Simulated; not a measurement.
```
! title: TaH3, from a guessed structure to a relaxed one
! method: DFT, r2SCAN, plane-wave PAW, files of the set soft_1, scalar-relativistic, no spin, cell and ions relaxed at zero pressure; PAW set soft_1 (and 1 further level or step)
! program: unnamed code
! settings of one run: cutoff 500 eV, 9×9×9 k-mesh, Fermi-Dirac occupations, smearing width 0.05 eV, PAW set soft 1
! cost: 2 runs, 3.7 s in all on 4 threads of Intel Xeon Platinum 8375C at 2.90GHz (Ice Lake), shared host (the runs of this entry)
! notes: Bands cross the Fermi level, so it is a metal or semimetal at this level. Spin-orbit coupling is left out, which can matter for elements this heavy. The runs have no spin, and magnetism wasn’t tested.
! space group, relaxed: Pm-3m
! conventional cell: a = 2.973, b = 2.973, c = 2.973 Å; α = 90.0°, β = 90.0°, γ = 90.0°
! volume per atom: 6.57 Å³ (guess 6.82)
CELL_PARAMETERS angstrom
2.97347 0.00000 0.00000
0.00000 2.97347 0.00000
0.00000 0.00000 2.97347
ATOMIC_POSITIONS crystal
Ta 0.00000 0.00000 0.00000
H 0.50000 0.50000 0.00000
H 0.50000 0.00000 0.50000
H 0.00000 0.50000 0.50000
```

[Logs are printed without paths, hosts, clocks, repeated set-up lines and the standing remarks that a program may print on its own settings, such as how far it seeks lower states.]

[Hosts, paths, dates, database ids (printed as entryN), source tags and the programs' standing remarks are cut or masked in the printed files.]
